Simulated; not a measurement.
# LiF (001) on BaMoO3(001): work function and capacitance

How does LiF (001) on BaMoO3(001) act as a gate dielectric or work-function layer?

Main program and level: unnamed code; plane-wave DFT, PBE, built-in PAW.

### 1. The structure

The cell holds 15 atoms: 3 Ba, 9 O and 3 Mo. Its edges and angles: a = 4.030 Å, b = 4.030 Å, c = 28.120 Å, α = 90.0°, β = 90.0°, γ = 90.0°. Vacuum lies along c.

### 2. The bare metal

The metal alone, strained to the film's lattice, gives the work function from which the change is counted. The dipole correction removes the false field that a one-sided slab makes across the periodic vacuum, so each face gets a flat vacuum level of its own.

Input file input.yaml:

```yaml
crystal:
  lattice:
    - [4.0300000026, 0.0, 0.0]
    - [0.0, 4.0300000026, 0.0]
    - [0.0, 0.0, 28.1200446525]
  atoms:
    - { symbol: Ba, position: [0.0, 0.0, 0.3200563908] }
    - { symbol: O, position: [0.5, 0.5, 0.3200563908] }
    - { symbol: Mo, position: [0.5, 0.5, 0.3920338345] }
    - { symbol: O, position: [0.0, 0.5, 0.3920338345] }
    - { symbol: O, position: [0.5, 0.0, 0.3920338345] }
    - { symbol: Ba, position: [0.0, 0.0, 0.4640112782] }
    - { symbol: O, position: [0.5, 0.5, 0.4640112782] }
    - { symbol: Mo, position: [0.5, 0.5, 0.5359887218] }
    - { symbol: O, position: [0.0, 0.5, 0.5359887218] }
    - { symbol: O, position: [0.5, 0.0, 0.5359887218] }
    - { symbol: Ba, position: [0.0, 0.0, 0.6079661655] }
    - { symbol: O, position: [0.5, 0.5, 0.6079661655] }
    - { symbol: Mo, position: [0.5, 0.5, 0.6799436092] }
    - { symbol: O, position: [0.0, 0.5, 0.6799436092] }
    - { symbol: O, position: [0.5, 0.0, 0.6799436092] }
kpoints:
  mp_grid: { grid: [8, 8, 1] }
hamiltonian:
  xc: pbe
scf:
  occupations: { method: fermi_dirac, width: 0.1 }
  convergence: { dr2_threshold: 1.0e-09 }
efield:
  axis: 3
  dipole_correction: true
  ramp_position: 0.97
  ramp_width: 0.06
relax:
  f_tol: 0.01
  max_steps: 90
  constraints: [{ sites: [0, 1, 2, 3, 4, 5, 6] }]
output:
  write_potential: true
  write_density: true
  volumetric_format: npy
```

Run with:

```
dft run input.yaml --threads 4 --pin off --max-ram 8192MiB --backend cpu --events-out ev --progress --plain --runs-dir out
```

Numbers of over 12 decimals in the logs are rounded to 6 here.

The log of the run:

```text
Engine: dft, x86_64-unknown-linux-gnu
Pseudopotentials: kind: paw
Pseudopotential: Ba, paw, valence charge 10, recommended cutoff 420 eV (normal), Ba.paw
Pseudopotential: O, paw, valence charge 6, recommended cutoff 420 eV (normal), O.paw
Pseudopotential: Mo, paw, valence charge 14, recommended cutoff 420 eV (normal), Mo.paw
Functional definition: PBE
  parameter kappa = 0.804
  parameter beta = 0.066725
  exchange = pbe_x(kappa = kappa, mu = beta*pi^2/3)
  correlation = pbe_c(beta = beta)
Crystal: 15 atoms, lattice volume = 456.695 Å³
Basis set: ecut = 420 eV, 8981 PW (Γ), exchange–correlation on 54×54×384 points (8 copies of the dense FFT grid, shifted against one another)
Bands: 78, of which v1, the nominal top of the filled ones, is band 63 counted from 1 (62 counted from 0)
Symmetry: 8 space group operations
Space group: P4mm (ITA 99), of the structure as read, at distance tolerance 7.7e-5 Å
k-points: 15 of 64
Non-local potential: Ba, projectors of the file, l = 0: 3, l = 1: 2, l = 2: 2, l = 3: 2
Non-local potential: O, projectors of the file, l = 0: 2, l = 1: 2, l = 2: 1
Non-local potential: Mo, projectors of the file, l = 0: 3, l = 1: 2, l = 2: 2, l = 3: 1
PAW form: soft (Blöchl's): semilocal exchange-correlation on the pseudo side does not see the compensation charge
PAW one-centre angular grid: Ba, 194 points (default); XC on 64 Gauss nodes
PAW one-centre angular grid: O, 110 points (default); XC on 64 Gauss nodes
PAW one-centre angular grid: Mo, 590 points (default); XC on 64 Gauss nodes
Initial density: superposition of atomic densities (neutral atoms: chi_scale 0, normalization atom), corrected by the library's trained network
Initial wavefunctions: pseudopotential atomic-orbital guess
Functional: x = pbe(κ = 0.804, μ = 0.219515), c = pbe(β = 0.066725)
SCF iter   1: F=—  HF=-37835.023561 eV  |F-HF|=—  |Δ(HF+E_count)|=         —  Δρ=4.97e-3  dr2=3.87e-1  ethr=1.77e-3  p=-0.145 e·Å  D=-5.75e-2 V/Å  ΔV_dip=1.62 eV  dr2_dipole=2.63e-2  V_vac-E_F(+/−)=3.05/1.43 eV  ⟨swp⟩=12.8  Hψ=6397  notcnv=0  defer=1
efield: sawtooth ramp at fractional position 0.9700 (set: `efield.ramp_position`, or a place that a band, a saddle search or an elastic batch's reference lends), width 0.0600; the density the first Hamiltonian is built on has a dipole p = -0.145 e·Å; the dipole correction subtracts the counter field D = -5.75e-2 V/Å, which shifts the + side's vacuum level by +1.62 eV against the − side's; the planar-averaged density in the ramp window peaks in size at 2.3e-5 e/Å³
preconditioner: auto → LDOS  [metal: Δε(μ)=0.130 eV  Ē_g=10.939 eV  σ=0.100 eV  W_gap=0.29  n_scr=70 (ndim 8)  ℏωp=17.0 eV  f_vac=0.529  D(μ)=5.11/eV (n_scr^D=12)  β→1.0]
SCF iter   2: F=—  HF=-37835.019875 eV  |F-HF|=—  |Δ(HF+E_count)|=   3.69e-3  Δρ=3.54e-3  dr2=1.28e-1  ethr=3.07e-4  p=-0.144 e·Å  D=-5.71e-2 V/Å  ΔV_dip=1.61 eV  dr2_dipole=3.55e-3  V_vac-E_F(+/−)=3.17/1.57 eV  ⟨swp⟩=2.1  Hψ=1913  notcnv=0  defer=11
SCF iter   3: F=—  HF=-37835.010944 eV  |F-HF|=—  |Δ(HF+E_count)|=   8.93e-3  Δρ=5.53e-4  dr2=4.05e-3  ethr=1.01e-4  p=-0.133 e·Å  D=-5.26e-2 V/Å  ΔV_dip=1.48 eV  dr2_dipole=6.31e-4  V_vac-E_F(+/−)=3.07/1.60 eV  ⟨swp⟩=2.3  Hψ=1689  notcnv=0  defer=11
SCF iter   4: F=—  HF=-37835.011188 eV  |F-HF|=—  |Δ(HF+E_count)|=   2.44e-4  Δρ=2.07e-4  dr2=8.24e-4  ethr=3.22e-6  p=-0.130 e·Å  D=-5.14e-2 V/Å  ΔV_dip=1.45 eV  dr2_dipole=1.80e-4  V_vac-E_F(+/−)=3.07/1.62 eV  ⟨swp⟩=2.1  Hψ=1795  notcnv=0  defer=11
SCF iter   5: F=—  HF=-37835.011175 eV  |F-HF|=—  |Δ(HF+E_count)|=   1.25e-5  Δρ=6.17e-5  dr2=2.66e-4  ethr=6.54e-7  p=-0.128 e·Å  D=-5.07e-2 V/Å  ΔV_dip=1.42 eV  dr2_dipole=2.52e-4  V_vac-E_F(+/−)=3.07/1.64 eV  ⟨swp⟩=2.1  Hψ=1613  notcnv=0  defer=11
SCF iter   6: F=—  HF=-37835.011196 eV  |F-HF|=—  |Δ(HF+E_count)|=   2.05e-5  Δρ=5.43e-5  dr2=9.79e-5  ethr=2.11e-7  p=-0.125 e·Å  D=-4.97e-2 V/Å  ΔV_dip=1.40 eV  dr2_dipole=9.77e-5  V_vac-E_F(+/−)=3.07/1.67 eV  ⟨swp⟩=2.2  Hψ=1639  notcnv=0  defer=11
SCF iter   7: F=—  HF=-37835.013070 eV  |F-HF|=—  |Δ(HF+E_count)|=   1.87e-3  Δρ=5.26e-5  dr2=1.73e-5  ethr=7.77e-8  p=-0.123 e·Å  D=-4.88e-2 V/Å  ΔV_dip=1.37 eV  dr2_dipole=2.16e-6  V_vac-E_F(+/−)=3.07/1.70 eV  ⟨swp⟩=2.9  Hψ=2288  notcnv=0  defer=11
SCF iter   8: F=—  HF=-37835.013080 eV  |F-HF|=—  |Δ(HF+E_count)|=   1.02e-5  Δρ=1.20e-5  dr2=1.05e-6  ethr=1.37e-8  p=-0.123 e·Å  D=-4.86e-2 V/Å  ΔV_dip=1.37 eV  dr2_dipole=7.66e-11  V_vac-E_F(+/−)=3.07/1.70 eV  ⟨swp⟩=2.2  Hψ=1966  notcnv=0  defer=11
SCF iter   9: F=—  HF=-37835.013700 eV  |F-HF|=—  |Δ(HF+E_count)|=   6.20e-4  Δρ=7.15e-6  dr2=7.09e-7  ethr=8.31e-10  p=-0.122 e·Å  D=-4.85e-2 V/Å  ΔV_dip=1.36 eV  dr2_dipole=2.13e-7  V_vac-E_F(+/−)=3.07/1.71 eV  ⟨swp⟩=2.6  Hψ=2120  notcnv=0  defer=9
SCF iter  10: F=—  HF=-37835.013701 eV  |F-HF|=—  |Δ(HF+E_count)|=   3.48e-7  Δρ=2.32e-6  dr2=1.57e-7  ethr=5.63e-10  p=-0.122 e·Å  D=-4.85e-2 V/Å  ΔV_dip=1.36 eV  dr2_dipole=9.81e-9  V_vac-E_F(+/−)=3.07/1.71 eV  ⟨swp⟩=2.5  Hψ=1650  notcnv=0  defer=9
SCF iter  11: F=—  HF=-37835.013701 eV  |F-HF|=—  |Δ(HF+E_count)|=   2.02e-7  Δρ=2.18e-6  dr2=3.88e-8  ethr=1.25e-10  p=-0.122 e·Å  D=-4.84e-2 V/Å  ΔV_dip=1.36 eV  dr2_dipole=2.81e-10  V_vac-E_F(+/−)=3.07/1.71 eV  ⟨swp⟩=3.0  Hψ=2012  notcnv=0  defer=8
SCF iter  12: F=-37835.013701 eV  HF=-37835.013701 eV  |F-HF|=6.69e-10  |Δ(HF+E_count)|=   8.51e-9  Δρ=3.06e-7  dr2=6.48e-10  ethr=1.00e-12  p=-0.122 e·Å  D=-4.84e-2 V/Å  ΔV_dip=1.36 eV  dr2_dipole=8.03e-11  V_vac-E_F(+/−)=3.07/1.71 eV  ⟨swp⟩=7.5  Hψ=8905  notcnv=0
WARN: efield: at this solve's end the planar-averaged density reaches 2.81e-5 e/Å³ inside the ramp window [0.9344, 0.0656] (bound 1e-5 e/Å³); the window's nearer edge stands 7.16 Å from this solve's nearest atom along the axis. Its work functions, free energy, forces, stress, dipole, levels and responses can be off, and this figure does not tell by how much. A short vacuum, a low `basis.ecutwfc` or `basis.ecutrho_ratio` and negative occupations (`scf.occupations.method`) can put density there. See the manual's quickstart, § The vacuum guard
SCF 1 converged in 12 iterations: F = -37835.013701 eV  dr2 = 6.48e-10
  greatest PAW one-centre occupation: 0.998 electrons in one spin orbital (limit 2), on the Mo atom at site 2 (counted from 0), in its partial waves of l = 0
relax step   1: F+E_penalty+E_count = -37835.01370081 eV  Δ(F+E_penalty+E_count) = +0.000e0 eV  max|allowed force component| = 2.232e0 eV/Å  Δτ_max = 0.0000 Å  (12 SCF iters, accepted)
Initial density: handed on by an earlier stage of this run
[...]
efield: sawtooth ramp at fractional position 0.9700 (set: `efield.ramp_position`, or a place that a band, a saddle search or an elastic batch's reference lends), width 0.0600; the density the first Hamiltonian is built on has a dipole p = -0.145 e·Å; the dipole correction subtracts the counter field D = -5.73e-2 V/Å, which shifts the + side's vacuum level by +1.61 eV against the − side's; the planar-averaged density in the ramp window peaks in size at 2.8e-5 e/Å³
preconditioner: auto → LDOS  [metal: Δε(μ)=0.071 eV  Ē_g=11.048 eV  σ=0.100 eV  W_gap=0.18  n_scr=70 (ndim 8)  ℏωp=17.0 eV  f_vac=0.531  D(μ)=4.90/eV (n_scr^D=12)  β→1.0]
SCF iter   2: F=—  HF=-37835.136260 eV  |F-HF|=—  |Δ(HF+E_count)|=   1.38e-5  Δρ=1.11e-4  dr2=2.16e-4  ethr=1.13e-7  p=-0.145 e·Å  D=-5.76e-2 V/Å  ΔV_dip=1.62 eV  dr2_dipole=7.95e-5  V_vac-E_F(+/−)=3.32/1.70 eV  ⟨swp⟩=2.0  Hψ=2087  notcnv=0  defer=12
SCF iter   3: F=—  HF=-37835.136245 eV  |F-HF|=—  |Δ(HF+E_count)|=   1.45e-5  Δρ=1.77e-5  dr2=1.04e-6  ethr=1.13e-7  p=-0.145 e·Å  D=-5.75e-2 V/Å  ΔV_dip=1.62 eV  dr2_dipole=1.38e-10  V_vac-E_F(+/−)=3.31/1.70 eV  ⟨swp⟩=2.0  Hψ=1522  notcnv=0  defer=12
SCF iter   4: F=—  HF=-37835.138646 eV  |F-HF|=—  |Δ(HF+E_count)|=   2.40e-3  Δρ=2.12e-5  dr2=2.81e-6  ethr=8.29e-10  p=-0.145 e·Å  D=-5.75e-2 V/Å  ΔV_dip=1.62 eV  dr2_dipole=6.17e-7  V_vac-E_F(+/−)=3.31/1.70 eV  ⟨swp⟩=3.0  Hψ=2928  notcnv=0  defer=12
SCF iter   5: F=—  HF=-37835.138646 eV  |F-HF|=—  |Δ(HF+E_count)|=   4.23e-8  Δρ=6.32e-6  dr2=1.70e-7  ethr=8.29e-10  p=-0.145 e·Å  D=-5.75e-2 V/Å  ΔV_dip=1.62 eV  dr2_dipole=4.98e-8  V_vac-E_F(+/−)=3.31/1.70 eV  ⟨swp⟩=2.1  Hψ=1826  notcnv=0  defer=12
SCF iter   6: F=—  HF=-37835.138646 eV  |F-HF|=—  |Δ(HF+E_count)|=   4.96e-8  Δρ=3.00e-6  dr2=3.98e-8  ethr=1.35e-10  p=-0.145 e·Å  D=-5.75e-2 V/Å  ΔV_dip=1.62 eV  dr2_dipole=2.80e-9  V_vac-E_F(+/−)=3.31/1.70 eV  ⟨swp⟩=2.0  Hψ=2073  notcnv=0  defer=12
SCF iter   7: F=—  HF=-37835.138646 eV  |F-HF|=—  |Δ(HF+E_count)|=   9.84e-9  Δρ=7.81e-7  dr2=2.27e-9  ethr=3.16e-11  p=-0.145 e·Å  D=-5.75e-2 V/Å  ΔV_dip=1.62 eV  dr2_dipole=3.93e-10  V_vac-E_F(+/−)=3.31/1.70 eV  ⟨swp⟩=2.0  Hψ=2087  notcnv=0  defer=12
SCF iter   8: F=-37835.138646 eV  HF=-37835.138646 eV  |F-HF|=1.11e-9  |Δ(HF+E_count)|=  3.49e-10  Δρ=1.24e-7  dr2=6.93e-10  ethr=1.00e-12  p=-0.145 e·Å  D=-5.75e-2 V/Å  ΔV_dip=1.62 eV  dr2_dipole=7.06e-10  V_vac-E_F(+/−)=3.31/1.70 eV  ⟨swp⟩=8.2  Hψ=7893  notcnv=0
WARN: efield: at this solve's end the planar-averaged density reaches 2.83e-5 e/Å³ inside the ramp window [0.9344, 0.0656] (bound 1e-5 e/Å³); the window's nearer edge stands 7.14 Å from this solve's nearest atom along the axis. Its work functions, free energy, forces, stress, dipole, levels and responses can be off, and this figure does not tell by how much. A short vacuum, a low `basis.ecutwfc` or `basis.ecutrho_ratio` and negative occupations (`scf.occupations.method`) can put density there. See the manual's quickstart, § The vacuum guard
SCF 5 converged in 8 iterations: F = -37835.138646 eV  dr2 = 6.93e-10
relax step   5: F+E_penalty+E_count = -37835.13864578 eV  Δ(F+E_penalty+E_count) = -1.069e-4 eV  max|allowed force component| = 5.454e-3 eV/Å  Δτ_max = 0.0022 Å  (8 SCF iters, accepted)
NSCF: frozen V_eff on 15 k-points
the band table was solved once a step of the walk had ended and its energy, with any forces and stress, was formed, with the checks that follow a solve (6025 applications of the Hamiltonian). They found nothing against the state; the energy, forces and stress were not computed again (output.eigenvalues in the input reference)
WARN: The output density's exchange-correlation potential varies sharply where the density is thin. Do not read a vacuum level from v_tot or v_xc, or from such a field of the output density. On a cell that repeats whose density bears no net charge and no dipole along the vacuum's axis use v_es (v_loc + v_h of the components); under efield.dipole_correction with no amplitude use v_es + v_field, which holds any externa [...]
SCF converged after 8 iterations
Free energy (F): -37835.138646 eV
Harris-Foulkes:  -37835.138646 eV  (|F-HF|=1.11e-9)
Internal energy: -37834.960603 eV  (E = F + TS)
E sigma→0 (E₀):  -37835.049624 eV
Entropy (-TS):   -0.178043 eV (-11.870 meV/atom)
Fermi energy:    4.813353 eV
Dipole field:    D = -0.057495 V/Å  (p = -0.145110 e·Å, saw-weighted, corrected)
Work function:   Φ+ = 3.3141 eV   Φ− = 1.6971 eV
Levels:          The Fermi level and band energies are counted from a zero that moves with the ramp; work functions are not
Vacuum region:   at the solve's end the planar-averaged density reaches 2.83e-5 e/Å³ inside the ramp window [0.9344, 0.0656] (bound 1e-5 e/Å³)
--- Per-component energies (eV) ---
  E_band       = -1472.026671
  E_kinetic    = 3402.976189
  E_local      = -143217.003326  (includes V_loc(G=0)·N_el)
  E_nonlocal   = 1028.201816
  E_hartree    = 70055.678068
  E_xc         = -1720.743651
  E_vxc        = -1944.013405  (∫ρ·V_xc dr)
  E_paw        = -26700.403990  (= ΣΔE_a)
  E_vpaw       = -855.303307  (= ΣTr[D̂ρ^β])
  E_aug_tail   = 0.022084  (compensation charges beyond the density's cutoff)
  E_efield     = 0.004172  (sawtooth field / dipole correction)
  E_vefield    = 1.727539  (∫n·V_field dr)
  E_ewald      = 59316.308037
  E_smearing   = -0.178043  (= −TS)
  E_closure    = 0.000000  (closes the sum)
  Σ components = -37835.138646   (vs F -37835.138646, Δ=0.00e0)
--- Forces (eV/Å), atoms counted from 1 ---
  atom   1  Ba    -0.00000000     0.00000000     0.28945107
  atom   2  O     -0.00000000     0.00000000    -0.14687758
  atom   3  Mo     0.00000000     0.00000000    -0.28872764
  atom   4  O     -0.00000000     0.00000000    -0.19712007
  atom   5  O      0.00000000     0.00000000    -0.19712007
  atom   6  Ba    -0.00000000     0.00000000     0.13412007
  atom   7  O     -0.00000000     0.00000000     0.40258265
  atom   8  Mo     0.00000000     0.00000000    -0.00545410
  atom   9  O     -0.00000000     0.00000000     0.00526488
  atom  10  O      0.00000000     0.00000000     0.00526488
  atom  11  Ba     0.00000000     0.00000000     0.00313155
  atom  12  O      0.00000000     0.00000000    -0.00098785
  atom  13  Mo    -0.00000000     0.00000000     0.00295979
  atom  14  O      0.00000000     0.00000000    -0.00320526
  atom  15  O      0.00000000     0.00000000    -0.00320526
  max |Σ_I F_I| component: 7.70e-5 eV/Å
--- Band table (eV; the first three rows and the last of 15) ---
  k-point 0: bands = [... 59 lower, 1.5028, 2.9807, 3.0760, 3.3393, 3.3393, 3.4085, 4.3201, 4.3201, ... 11 higher]
  k-point 1: bands = [... 59 lower, 1.4293, 3.3290, 3.4405, 3.5125, 3.6505, 3.8695, 4.3322, 4.4216, ... 11 higher]
  k-point 2: bands = [... 59 lower, 1.4871, 3.3770, 4.2951, 4.3120, 4.4082, 4.4448, 4.7416, 4.8533, ... 11 higher]
  k-point 14: bands = [... 59 lower, 2.2519, 5.6241, 5.6241, 5.9973, 5.9973, 6.1718, 6.2493, 6.3368, ... 11 higher]
--- Relaxed structure (5 steps of the walk, 5 accepted, 0 SCFs on fresh bases) ---
  F+E_penalty+E_count = -37835.13864578 eV   max|allowed force component| = 5.454e-3 eV/Å
  atoms:
    - { symbol: Ba, position: [0.0, 0.0, 0.320056] }
    - { symbol: O, position: [0.5, 0.5, 0.320056] }
    - { symbol: Mo, position: [0.5, 0.5, 0.392034] }
    - { symbol: O, position: [0.0, 0.5, 0.392034] }
    - { symbol: O, position: [0.5, 0.0, 0.392034] }
    - { symbol: Ba, position: [0.0, 0.0, 0.464011] }
    - { symbol: O, position: [0.5, 0.5, 0.464011] }
    - { symbol: Mo, position: [0.5, 0.5, 0.535168] }
    - { symbol: O, position: [0, 0.5, 0.535719] }
    - { symbol: O, position: [0.5, 0.0, 0.535719] }
    - { symbol: Ba, position: [0, 0.0, 0.610937] }
    - { symbol: O, position: [0.5, 0.5, 0.607660] }
    - { symbol: Mo, position: [0.5, 0.5, 0.677307] }
    - { symbol: O, position: [0, 0.5, 0.680565] }
    - { symbol: O, position: [0.5, 0.0, 0.680565] }
```

Elapsed: 2.8 min, on 4 threads of Intel Xeon at 2.50GHz (Skylake/Cascade Lake), shared host; peak memory 1.3 GiB.

This run has no spin polarisation, although Mo can carry a moment.

The steps of the relaxation:

```tsv
step	energy less that of the first step (eV)	largest force component (eV/Å)
1	0.0000	2.2318
2	-0.0644	0.7532
3	-0.1241	0.1356
4	-0.1248	0.0659
5	-0.1249	0.0055
```

Forces are held to the 8 operations that the run works with; a distortion that breaks them can't arise in this run.

The atoms that moved most (Å):

```tsv
atom	dx	dy	dz	length
Ba11	0.000	0.000	0.084	0.084
Mo13	0.000	0.000	-0.074	0.074
Mo8	0.000	0.000	-0.023	0.023
O14	0.000	0.000	0.017	0.017
O15	0.000	0.000	0.017	0.017
O12	0.000	0.000	-0.009	0.009
O10	0.000	0.000	-0.008	0.008
O9	0.000	0.000	-0.008	0.008
```

This step gave:

- energy at zero smearing: -37835.0496 eV
- work function, upper face: 3.314 eV
- work function, lower face: 1.697 eV
- dipole along the normal: -0.1451 e·Å
- step between the vacuum levels: 1.617 eV

Running mean over 4.048 and then 2.015 Å of the planar mean; the ramp of the sawtooth is left out. Electron's electrostatic potential energy less the Fermi level against z:

```tsv
z (Å)	electron's electrostatic potential energy less the Fermi level (eV)
4	1.60
5	1.43
6	0.716
7	-1.26
8	-3.58
9	-6.19
10	-8.27
11	-8.72
12	-8.74
13	-8.72
14	-8.60
15	-8.48
16	-8.54
17	-8.55
18	-7.95
19	-5.89
20	-3.09
21	0.0424
22	2.57
23	3.28
24	3.31
25	3.31
```

The relaxation took 5 steps and lowered the energy by 0.12 eV; the largest force on the free atoms ends at 0.0055 eV/Å.

The work function of the upper face is 3.31 eV.

(Continued in part 2 of 5.)

[Logs are printed without paths, hosts, clocks, repeated set-up lines and the standing remarks that a program may print on its own settings, such as how far it seeks lower states.]

[Hosts, paths, dates, database ids (printed as entryN), source tags and the programs' standing remarks are cut or masked in the printed files.]

[Maps of the electrostatic potential energy from the program leave out the sawtooth potential of an applied field or a dipole correction, so their vacuum need not be flat; planar profiles and work functions include it.]
